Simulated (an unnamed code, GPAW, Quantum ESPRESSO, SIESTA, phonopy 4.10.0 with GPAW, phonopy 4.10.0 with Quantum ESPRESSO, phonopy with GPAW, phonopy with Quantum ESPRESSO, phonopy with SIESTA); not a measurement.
# BeH2 (Fm-3m): phonons from several programs

How far do programs and bases agree on the phonons of BeH2 (Fm-3m)?

Program: Quantum ESPRESSO 7.5. Level of theory: DFT LDA, plane waves, GBRV ultrasoft pseudopotentials (first level). Results are calculated unless marked as measured.

Most raw output is cut from this account.

The structure was built from a prototype and need not be the compound's stable phase.

**1. The starting structure**

Symmetry: Fm-3m, No. 225, cubic system. The conventional cell has a = 4.401 Å, b = 4.401 Å, c = 4.401 Å, α = 90.00°, β = 90.00°, γ = 90.00°. Nearest to Be lie 8 H at 1.91 Å. H has 4 Be at 1.91 Å nearest. Farther neighbours are not listed.

Coordinates:

```cif
data_structure
_symmetry_space_group_name_H-M 'P 1'
_symmetry_Int_Tables_number 1
_cell_length_a 3.1117
_cell_length_b 3.1117
_cell_length_c 3.1117
_cell_angle_alpha 60.000
_cell_angle_beta 60.000
_cell_angle_gamma 60.000
_cell_volume 21.30
loop_
_atom_site_label
_atom_site_type_symbol
_atom_site_fract_x
_atom_site_fract_y
_atom_site_fract_z
_atom_site_occupancy
Be1 Be 0.00000 0.00000 0.00000 1
H2 H 0.25000 0.25000 0.25000 1
H3 H 0.75000 0.75000 0.75000 1
```

**2. A first look**

A cheap run with smearing and empty bands tells whether the crystal has a gap, which sets the smearing width and the k meshes later on.

This step: DFT LDA, scalar-relativistic, plane waves, PAW; PAW set soft_1 (unnamed code).

input.yaml reads:

```yaml
crystal:
  lattice:
    - [0.0, 2.20028, 2.20028]
    - [2.20028, 0.0, 2.20028]
    - [2.20028, 2.20028, 0.0]
  atoms:
    - { symbol: Be, position: [0.0, 0.0, 0.0] }
    - { symbol: H, position: [0.25, 0.25, 0.25] }
    - { symbol: H, position: [0.75, 0.75, 0.75] }
kpoints:
  mp_grid: { grid: [8, 8, 8] }
hamiltonian:
  xc: lda
  pseudopotentials: { kind: paw, paw: { folder: soft_1 }, xc_functional: pbe }
scf:
  occupations: { method: gaussian, width: 0.1 }
output:
  forces: true
  stress: true
  eigenvalues: true
```

On the command line:

```console
$ dft run input.yaml --threads 4 --pin off --max-ram 9216MiB --backend cpu --events-out ev --progress --plain --runs-dir out
```

It took 1.2 s on 4 threads of Arm Neoverse V1, shared host; peak memory 0.3 GiB; 1.5 s of CPU time.

Worked out from the results:

| Property | Result |
| --- | --- |
| pressure | -19.87 GPa |
| volume per atom | 7.101 Å³ |
| gap on the k-mesh | 0 eV |

No gap opens on this mesh, so smearing is kept; the start stands at -20 GPa.

**3. Relaxing the cell, Quantum ESPRESSO LDA**

A level has its own equilibrium cell, which is sought here; levels that aren't relaxed below take the first one's cell. Plane waves with GBRV ultrasoft potentials: the basis doesn't move with the atoms and converges with the cutoff.

This step: DFT LDA, plane waves, GBRV ultrasoft pseudopotentials (Quantum ESPRESSO 7.5).

relax.py reads:

```python
import os
import numpy as np
from ase.io import read, write
from ase.calculators.espresso import Espresso, EspressoProfile
from ase.constraints import FixSymmetry
from ase.optimize import BFGS
from ase.filters import FrechetCellFilter

def calculator(label):
    return Espresso(profile=EspressoProfile(command='mpirun -n 4 pw.x -nk 4', pseudo_dir=os.path.abspath('pseudo')), directory=label,
                    pseudopotentials={'Be': 'Be.upf', 'H': 'H.upf'}, kpts=(16, 16, 16),
                    input_data=dict(ecutwfc=61.0, ecutrho=366.0, occupations='smearing', smearing='fd', degauss=0.00735, conv_thr=1e-10,
                                    mixing_beta=0.7, electron_maxstep=200, tprnfor=True, tstress=True))

atoms = read('POSCAR')
atoms.set_constraint(FixSymmetry(atoms, symprec=1e-3))
atoms.calc = calculator('relax')
opt = BFGS(FrechetCellFilter(atoms), trajectory='relax.traj')
if not opt.run(fmax=0.002, steps=80):
    raise RuntimeError('relaxation not converged')
print('cell', atoms.cell.cellpar().round(4), 'volume per atom', round(atoms.get_volume() / len(atoms), 4))
```

POSCAR reads:

```
Be H 
 1.0000000000000000
     0.0000000000000000    2.2002799999999998    2.2002799999999998
     2.2002799999999998    0.0000000000000000    2.2002799999999998
     2.2002799999999998    2.2002799999999998    0.0000000000000000
 Be  H  
   1   2
Direct
  0.0000000000000000  0.0000000000000000 -0.0000000000000000
  0.2500000000000000  0.2500000000000000  0.2500000000000000
  0.7500000000000000  0.7500000000000000  0.7500000000000001
```

On the command line:

```console
$ python relax.py
```

The steps of the relaxation:

| step | energy less that of the first step (eV) | volume (Å³) |
| --- | --- | --- |
| 1 | 0.0000 | 21.30 |
| 2 | -0.0327 | 21.04 |
| 3 | -0.4154 | 17.22 |
| 4 | -0.4991 | 14.43 |
| 5 | -0.5042 | 14.97 |
| 6 | -0.5043 | 14.92 |

| conventional cell, symmetrised | before | after | change |
| --- | --- | --- | --- |
| a (Å) | 4.401 | 3.908 | -11.2 % |
| b (Å) | 4.401 | 3.908 | -11.2 % |
| c (Å) | 4.401 | 3.908 | -11.2 % |
| volume (Å³/atom) | 7.10 | 4.97 | -30.0 % |

Final coordinates:

```
CELL_PARAMETERS angstrom
0.00000 1.95403 1.95403
1.95403 0.00000 1.95403
1.95403 1.95403 0.00000
ATOMIC_POSITIONS crystal
Be 0.00000 0.00000 0.00000
H 0.25000 0.25000 0.25000
H 0.75000 0.75000 0.75000
```

Worked out from the results:

| Property | Result |
| --- | --- |
| volume per atom | 4.974 Å³ |

The cutoff is raised for this step, since the stress converges more slowly than the forces and a low one would shrink the cell.

**4. Displaced cells, Quantum ESPRESSO LDA (own cell)**

Moving one atom of a 2×2×2 supercell by 0.02 Å and reading all forces gives a row of force constants; symmetry keeps the number of cells small.

forces.py reads:

```python
import os
import numpy as np
from ase.io import read, write
from ase.calculators.espresso import Espresso, EspressoProfile
from glob import glob

def calculator(label):
    return Espresso(profile=EspressoProfile(command='mpirun -n 4 pw.x -nk 4', pseudo_dir=os.path.abspath('pseudo')), directory=label,
                    pseudopotentials={'Be': 'Be.upf', 'H': 'H.upf'}, kpts=(7, 7, 7),
                    input_data=dict(ecutwfc=45.0, ecutrho=270.0, occupations='smearing', smearing='fd', degauss=0.00735, conv_thr=1e-10,
                                    mixing_beta=0.7, electron_maxstep=200, tprnfor=True, tstress=False))

forces = []
for name in sorted(glob('POSCAR-*')):
    atoms = read(name, format='vasp')
    atoms.calc = calculator(name.replace('POSCAR', 'disp'))
    forces.append(atoms.get_forces())
    print(name, 'energy', round(atoms.get_potential_energy(), 6), 'eV  largest force', round(float(abs(forces[-1]).max()), 5), 'eV/A', flush=True)
np.save('forces.npy', np.array(forces))
```

POSCAR reads:

```
Be H 
 1.0000000000000000
     0.0000000000000000    1.9540298999999997    1.9540298999999990
     1.9540298999999992    0.0000000000000000    1.9540298999999992
     1.9540298999999992    1.9540298999999997    0.0000000000000000
 Be  H  
   1   2
Direct
  0.0000000000000000  0.0000000000000000 -0.0000000000000000
  0.2500000000000000  0.2500000000000000  0.2500000000000000
  0.7499999999999999  0.7500000000000000  0.7500000000000000
```

displace.py reads:

```python
import phonopy
from phonopy.interface.calculator import read_crystal_structure, write_supercells_with_displacements

cell, info = read_crystal_structure('POSCAR', interface_mode='vasp')
ph = phonopy.Phonopy(cell, supercell_matrix=[2, 2, 2], primitive_matrix='P')
ph.generate_displacements(distance=0.02)
write_supercells_with_displacements('vasp', ph.supercell, ph.supercells_with_displacements)
ph.save('phonopy_disp.yaml')
print(len(ph.supercells_with_displacements), 'displaced supercells of', len(ph.supercell), 'atoms')
```

On the command line:

```console
$ python displace.py
$ python forces.py
```

The largest force components lie between 0.019 and 0.039 eV/Å. The forces are taken at 45 Ry, well under the cutoff of the relaxation, so they carry a larger basis error.

**5. From forces to phonons, Quantum ESPRESSO LDA (own cell)**

Forces over shifts give the constants, symmetry fills in the rest, and the drift of the forces is removed so that the acoustic modes vanish at Γ. Only wavevectors that fit the supercell are exact.

phonons.py reads:

```python
import numpy as np
import phonopy

ph = phonopy.load('phonopy_disp.yaml', produce_fc=False, is_nac=False)
f = np.load('forces.npy')
ph.forces = f - f.mean(axis=1, keepdims=True)
ph.produce_force_constants()
ph.symmetrize_force_constants()
ph.run_mesh([2, 2, 2], is_gamma_center=True)
for q, w, x in zip(ph.mesh.qpoints, ph.mesh.weights, ph.mesh.frequencies):
    print('q', np.round(q, 4), 'weight', w, 'THz', np.round(x, 3))
ph.run_mesh([15, 15, 15], is_gamma_center=True)
ph.run_thermal_properties(temperatures=[100, 300], cutoff_frequency=0.05)
for t, F, S, C in zip(*ph.thermal_properties.thermal_properties):
    print(f'T {t:.0f} K  F {F:.3f} kJ/mol  S {S:.3f} J/K/mol  Cv {C:.3f} J/K/mol')
```

On the command line:

```console
$ python phonons.py
```

Worked out from the results:

```
share of modes beyond 3i cm⁻¹ on the dense interpolated mesh       : 0.2697
lowest frequency on the path                                       : -1503 cm⁻¹
highest optical zone-centre mode (no LO-TO term)                   : 1219 cm⁻¹
lowest optical zone-centre mode                                    : 472.1 cm⁻¹
lowest mode on the q mesh (acoustic ones at the zone centre apart) : -1503 cm⁻¹
```

No LO-TO term; unit eigenvectors of the mass-weighted matrix. Modes at Γ, with each element's share of the kinetic energy:

| mode | frequency (cm⁻¹) | symmetry | Be % | H % |
| --- | --- | --- | --- | --- |
| 1 | 0.0 | T1u | 82 | 18 |
| 2 | 0.0 | T1u | 82 | 18 |
| 3 | 0.0 | T1u | 82 | 18 |
| 4 | 472.1 | T1u | 18 | 82 |
| 5 | 472.1 | T1u | 18 | 82 |
| 6 | 472.1 | T1u | 18 | 82 |
| 7 | 1219.1 | T2g | 0 | 100 |
| 8 | 1219.1 | T2g | 0 | 100 |
| 9 | 1219.1 | T2g | 0 | 100 |

Displacements in mode 5 (472.1 cm⁻¹), the largest set to 1:
```
Be1  0.01 -0.22 -0.08
H2  -0.04  1.00  0.35
H3  -0.04  1.00  0.35
```

Displacements in mode 8 (1219.1 cm⁻¹), the largest set to 1:
```
Be1  0.00  0.00  0.00
H2  -0.29  1.00  0.24
H3   0.29 -1.00 -0.24
```

Frequencies (cm⁻¹) at each irreducible wavevector; negative means imaginary. Frequencies by wavevector:

| q (fractions) | star | mode 1 | mode 2 | mode 3 | mode 4 | mode 5 | mode 6 | mode 7 | mode 8 | mode 9 |
| --- | --- | --- | --- | --- | --- | --- | --- | --- | --- | --- |
| 0 0 0 | 1 | 0 | 0 | 0 | 472.1 | 472.1 | 472.1 | 1219 | 1219 | 1219 |
| -0.5 0 0 | 4 | 59.19 | 59.19 | 230.3 | 801 | 927.9 | 1034 | 1034 | 1045 | 1045 |
| -0.5 -0.5 0 | 3 | -1503 | -431.2 | -431.2 | -215 | -215 | 458.8 | 1310 | 1310 | 1371 |

Phonopy, no LO-TO term. Phonon branches along the path, in cm⁻¹:

| point | branch 1 | branch 2 | branch 3 | branch 4 | branch 5 | branch 6 | branch 7 | branch 8 | branch 9 |
| --- | --- | --- | --- | --- | --- | --- | --- | --- | --- |
| Γ | 0 | 0 | 0 | 472 | 472 | 472 | 1219 | 1219 | 1219 |
| halfway | -496 | -203 | -203 | 339 | 420 | 420 | 1086 | 1319 | 1319 |
| X | -1503 | -431 | -431 | -215 | -215 | 459 | 1310 | 1310 | 1371 |
| halfway | -1436 | -407 | -364 | -203 | -178 | 437 | 1293 | 1307 | 1382 |
| U | -1245 | -298 | -166 | 61 | 159 | 378 | 1241 | 1290 | 1404 |
| jump to K | -1245 | -298 | -166 | 61 | 159 | 378 | 1241 | 1290 | 1404 |
| halfway | -251 | 137 | 235 | 332 | 850 | 875 | 955 | 978 | 1364 |
| Γ | 0 | 0 | 0 | 472 | 472 | 472 | 1219 | 1219 | 1219 |
| halfway | 114 | 114 | 164 | 653 | 762 | 762 | 1086 | 1159 | 1159 |
| L | 59 | 59 | 230 | 801 | 928 | 1034 | 1034 | 1045 | 1045 |
| halfway | -654 | -584 | -127 | 218 | 292 | 952 | 979 | 1320 | 1342 |
| W | -1058 | -1022 | -204 | 282 | 282 | 951 | 951 | 1378 | 1404 |
| halfway | -1373 | -647 | -209 | -98 | 387 | 429 | 1228 | 1343 | 1389 |
| X | -1503 | -431 | -431 | -215 | -215 | 459 | 1310 | 1310 | 1371 |

Phonopy on the run's constants, 21x21x21 mesh, Gaussian sigma 21.3 cm-1. Phonon density of states against wavenumber; read off at these points; values in 1/cm⁻¹/cell:

| wavenumber (cm⁻¹) | Be | H |
| --- | --- | --- |
| -1500.0 | 0 | 8.3e-5 |
| -1400.0 | 0 | 3.9e-4 |
| -1300.0 | 0 | 4.8e-4 |
| -1200.0 | 0 | 6.7e-4 |
| -1100.0 | 0 | 8.3e-4 |
| -1000.0 | 0 | 9.5e-4 |
| -900.0 | 0 | 0.00106 |
| -800.0 | 0 | 0.00126 |
| -700.0 | 1.0e-5 | 0.00105 |
| -600.0 | 1.0e-5 | 0.00114 |
| -500.0 | 3.7e-5 | 0.00129 |
| -400.0 | 9.4e-5 | 0.00120 |
| -300.0 | 4.3e-4 | 0.00111 |
| -200.0 | 0.00547 | 7.6e-4 |
| -158.1 | 0.00687 | 7.8e-4 |
| -100.0 | 0.00470 | 3.4e-4 |
| 0.0 | 0.00108 | 6.9e-5 |
| 85.1 | 0.00384 | 3.4e-4 |
| 100.0 | 0.00382 | 3.3e-4 |
| 200.0 | 0.00586 | 7.0e-4 |
| 216.1 | 0.00672 | 7.9e-4 |
| 300.0 | 0.00612 | 0.00106 |
| 400.0 | 0.00291 | 0.00181 |
| 500.0 | 3.7e-4 | 0.00277 |
| 600.0 | 1.3e-4 | 0.00260 |
| 700.0 | 6.0e-5 | 0.00265 |
| 800.0 | 3.0e-5 | 0.00258 |
| 900.0 | 2.0e-5 | 0.00305 |
| 1000.0 | 1.0e-5 | 0.00367 |
| 1100.0 | 1.0e-5 | 0.00433 |
| 1200.0 | 1.0e-5 | 0.00598 |
| 1300.0 | 2.0e-5 | 0.0103 |
| 1320.0 | 3.0e-5 | 0.0112 |
| 1400.0 | 0 | 0.00633 |

The thermal lines of the log leave the imaginary modes out and are not taken as results.

The lowest mode on the 2×2×2 mesh, acoustic ones at Γ apart, is imaginary, 1503i cm⁻¹.

**6. The level's own cell, GPAW LDA**

A level has its own equilibrium cell, which is sought here; levels that aren't relaxed below take the first one's cell. Plane waves don't move with the atoms and converge with the cutoff; the PAW setups add fixed atomic parts.

This step: DFT LDA, scalar-relativistic, plane waves, GPAW PAW setups (GPAW 26.7.0).

relax.py reads:

```python
import os
import numpy as np
from ase.io import read, write
from gpaw import GPAW, PW, FermiDirac
from ase.constraints import FixSymmetry
from ase.optimize import BFGS
from ase.filters import FrechetCellFilter

def calculator(label):
    return GPAW(mode=PW(850), xc='LDA', kpts={'size': (18, 18, 18), 'gamma': True}, occupations=FermiDirac(0.1),
                convergence={'forces': 1e-4, 'density': 1e-7}, maxiter=200, txt=label + '.txt')

atoms = read('POSCAR')
atoms.set_constraint(FixSymmetry(atoms, symprec=1e-3))
atoms.calc = calculator('relax')
opt = BFGS(FrechetCellFilter(atoms), trajectory='relax.traj')
if not opt.run(fmax=0.002, steps=80):
    raise RuntimeError('relaxation not converged')
print('cell', atoms.cell.cellpar().round(4), 'volume per atom', round(atoms.get_volume() / len(atoms), 4))
```

POSCAR is that of step 4.

On the command line:

```console
$ mpirun -n 4 gpaw python relax.py
```

Relaxation path:

| step | energy less that of the first step (eV) | volume (Å³) |
| --- | --- | --- |
| 1 | 0.0000 | 14.92 |
| 2 | 0.0000 | 14.93 |
| 3 | -0.0004 | 15.06 |

| conventional cell, symmetrised | before | after | change |
| --- | --- | --- | --- |
| a (Å) | 3.908 | 3.920 | +0.3 % |
| b (Å) | 3.908 | 3.920 | +0.3 % |
| c (Å) | 3.908 | 3.920 | +0.3 % |
| volume (Å³/atom) | 4.97 | 5.02 | +0.9 % |

The relaxed structure:

```
Be H
1.0
     0.00000    1.95992    1.95992
     1.95992    0.00000    1.95992
     1.95992    1.95992    0.00000
Be H
1 2
Cartesian
  0.0000 0.0000 0.0000
  0.9800 0.9800 0.9800
  2.9399 2.9399 2.9399
```

Worked out from the results:

| Quantity | Value |
| --- | --- |
| volume per atom | 5.019 Å³ |

Its volume is 0.9 % above that of the first level. The cutoff is raised for this step, since the stress converges more slowly than the forces and a low one would shrink the cell.

**7. Forces on displaced supercells, GPAW LDA (own cell)**

forces.py reads:

```python
import os
import numpy as np
from ase.io import read, write
from gpaw import GPAW, PW, FermiDirac
from glob import glob
from ase.parallel import parprint, world

def calculator(label):
    return GPAW(mode=PW(650), xc='LDA', kpts={'size': (8, 8, 8), 'gamma': True}, occupations=FermiDirac(0.1),
                convergence={'forces': 1e-4, 'density': 1e-7}, maxiter=200, txt=label + '.txt')

forces = []
for name in sorted(glob('POSCAR-*')):
    atoms = read(name, format='vasp')
    atoms.calc = calculator(name.replace('POSCAR', 'disp'))
    forces.append(atoms.get_forces())
    parprint(name, 'energy', round(atoms.get_potential_energy(), 6), 'eV  largest force', round(float(abs(forces[-1]).max()), 5), 'eV/A', flush=True)
if world.rank == 0:
    np.save('forces.npy', np.array(forces))
```

POSCAR reads:

```
Be H 
 1.0000000000000000
     0.0000000000000000    1.9599177999999977    1.9599177999999979
     1.9599177999999988    0.0000000000000000    1.9599177999999986
     1.9599177999999988    1.9599177999999984    0.0000000000000000
 Be  H  
   1   2
Direct
  0.0000000000000000  0.0000000000000000  0.0000000000000000
  0.2500000000000000  0.2500000000000000  0.2500000000000000
  0.7500000000000000  0.7500000000000001  0.7499999999999999
```

displace.py is that of step 4.

On the command line:

```console
$ python displace.py
$ mpirun -n 4 gpaw python forces.py
```

Numbers from this step:

```yaml
net_force_left_over_by_displaced_cell: 0, 0 eV/Å
```

The largest force components lie between 0.019 and 0.038 eV/Å. The forces are taken at 650 eV, well under the cutoff of the relaxation, so they carry a larger basis error.

**8. Force constants by phonopy, GPAW LDA (own cell)**

phonons.py is that of step 5.

On the command line:

```console
$ python phonons.py
```

Worked out from the results:

```yaml
share_of_modes_beyond_3i_cm_minus1_on_the_dense_interpolated_mesh: 0.2893
lowest_frequency_on_the_path: -1469 cm⁻¹
highest_optical_zone_centre_mode_no_lo_to_term: 1218 cm⁻¹
lowest_optical_zone_centre_mode: 434.5 cm⁻¹
lowest_mode_on_the_q_mesh_acoustic_ones_at_the_zone_centre_apart: -1469 cm⁻¹
```

No LO-TO term; unit eigenvectors of the mass-weighted matrix. Modes at Γ, with each element's share of the kinetic energy:

| mode | frequency (cm⁻¹) | symmetry | Be % | H % |
| --- | --- | --- | --- | --- |
| 1 | 0.0 | T1u | 82 | 18 |
| 2 | 0.0 | T1u | 82 | 18 |
| 3 | 0.0 | T1u | 82 | 18 |
| 4 | 434.5 | T1u | 18 | 82 |
| 5 | 434.5 | T1u | 18 | 82 |
| 6 | 434.5 | T1u | 18 | 82 |
| 7 | 1217.5 | T2g | 0 | 100 |
| 8 | 1217.5 | T2g | 0 | 100 |
| 9 | 1217.5 | T2g | 0 | 100 |

Frequencies (cm⁻¹) at each irreducible wavevector; negative means imaginary. Frequencies by wavevector:

| q (fractions) | star | mode 1 | mode 2 | mode 3 | mode 4 | mode 5 | mode 6 | mode 7 | mode 8 | mode 9 |
| --- | --- | --- | --- | --- | --- | --- | --- | --- | --- | --- |
| 0 0 0 | 1 | 0 | 0 | 0 | 434.5 | 434.5 | 434.5 | 1218 | 1218 | 1218 |
| -0.5 0 0 | 4 | -15.02 | -15.02 | 203.2 | 815.5 | 938.7 | 1020 | 1020 | 1027 | 1027 |
| -0.5 -0.5 0 | 3 | -1469 | -630.6 | -630.6 | -219.9 | -219.9 | 474.2 | 1319 | 1319 | 1383 |

Phonopy, no LO-TO term. Phonon branches along the path, in cm⁻¹:

| point | branch 1 | branch 2 | branch 3 | branch 4 | branch 5 | branch 6 | branch 7 | branch 8 | branch 9 |
| --- | --- | --- | --- | --- | --- | --- | --- | --- | --- |
| Γ | 0 | 0 | 0 | 434 | 434 | 434 | 1218 | 1218 | 1218 |
| halfway | -436 | -265 | -265 | 294 | 294 | 344 | 1090 | 1325 | 1325 |
| X | -1469 | -631 | -631 | -220 | -220 | 474 | 1319 | 1319 | 1384 |
| halfway | -1408 | -594 | -569 | -208 | -182 | 452 | 1300 | 1312 | 1394 |
| U | -1234 | -461 | -340 | -172 | 53 | 388 | 1244 | 1287 | 1417 |
| jump to K | -1234 | -461 | -340 | -172 | 53 | 388 | 1244 | 1287 | 1417 |
| halfway | -330 | 126 | 228 | 260 | 861 | 866 | 950 | 956 | 1372 |
| Γ | 0 | 0 | 0 | 434 | 434 | 434 | 1218 | 1218 | 1218 |
| halfway | 98 | 98 | 139 | 632 | 723 | 723 | 1100 | 1162 | 1162 |
| L | -15 | -15 | 203 | 816 | 939 | 1020 | 1020 | 1027 | 1027 |
| halfway | -686 | -613 | -140 | 215 | 295 | 926 | 952 | 1324 | 1350 |
| W | -1082 | -1044 | -212 | 291 | 291 | 903 | 903 | 1390 | 1417 |
| halfway | -1351 | -762 | -216 | -116 | -100 | 429 | 1224 | 1353 | 1402 |
| X | -1469 | -631 | -631 | -220 | -220 | 474 | 1319 | 1319 | 1384 |

Phonopy on the run's constants, 21x21x21 mesh, Gaussian sigma 21.1 cm-1. The phonon density of states by wavenumber; read off at these points; values in 1/cm⁻¹/cell:

| wavenumber (cm⁻¹) | Be | H |
| --- | --- | --- |
| -1400.0 | 0 | 3.4e-4 |
| -1300.0 | 0 | 5.9e-4 |
| -1200.0 | 0 | 7.2e-4 |
| -1100.0 | 0 | 9.2e-4 |
| -1000.0 | 0 | 0.00103 |
| -900.0 | 0 | 0.00110 |
| -800.0 | 1.0e-5 | 0.00134 |
| -700.0 | 1.0e-5 | 0.00159 |
| -600.0 | 2.0e-5 | 0.00166 |
| -500.0 | 5.5e-5 | 0.00166 |
| -400.0 | 1.7e-4 | 0.00139 |
| -300.0 | 4.9e-4 | 9.7e-4 |
| -200.0 | 0.00611 | 9.7e-4 |
| -170.5 | 0.00701 | 7.5e-4 |
| -100.0 | 0.00499 | 3.7e-4 |
| 0.0 | 7.5e-4 | 5.0e-5 |
| 100.0 | 0.00322 | 3.2e-4 |
| 200.0 | 0.00659 | 6.5e-4 |
| 300.0 | 0.00549 | 0.00106 |
| 312.3 | 0.0055 | 0.00102 |
| 400.0 | 0.00310 | 0.00168 |
| 500.0 | 3.2e-4 | 0.00225 |
| 600.0 | 1.1e-4 | 0.00217 |
| 700.0 | 5.0e-5 | 0.00245 |
| 800.0 | 2.7e-5 | 0.00241 |
| 900.0 | 2.0e-5 | 0.00276 |
| 1000.0 | 1.0e-5 | 0.00365 |
| 1100.0 | 1.0e-5 | 0.00412 |
| 1200.0 | 1.0e-5 | 0.00569 |
| 1300.0 | 2.0e-5 | 0.00931 |
| 1333.8 | 2.0e-5 | 0.0104 |
| 1400.0 | 4.4e-6 | 0.00743 |

The thermal lines of the log leave the imaginary modes out and are not taken as results.

The highest mode goes from 1418 cm⁻¹ in the first level to 1431 cm⁻¹, in a cell 0.9 % larger.

(Part 1 of 2 ends here.)

[Host names and launcher messages were left out of these logs when they were recorded.]

[Logs are printed without paths, hosts, clocks, repeated set-up lines and the standing remarks that a program may print on its own settings, such as how far it seeks lower states.]

[Hosts, paths, dates, database ids (printed as entryN), source tags and the programs' standing remarks are cut or masked in the printed files.]
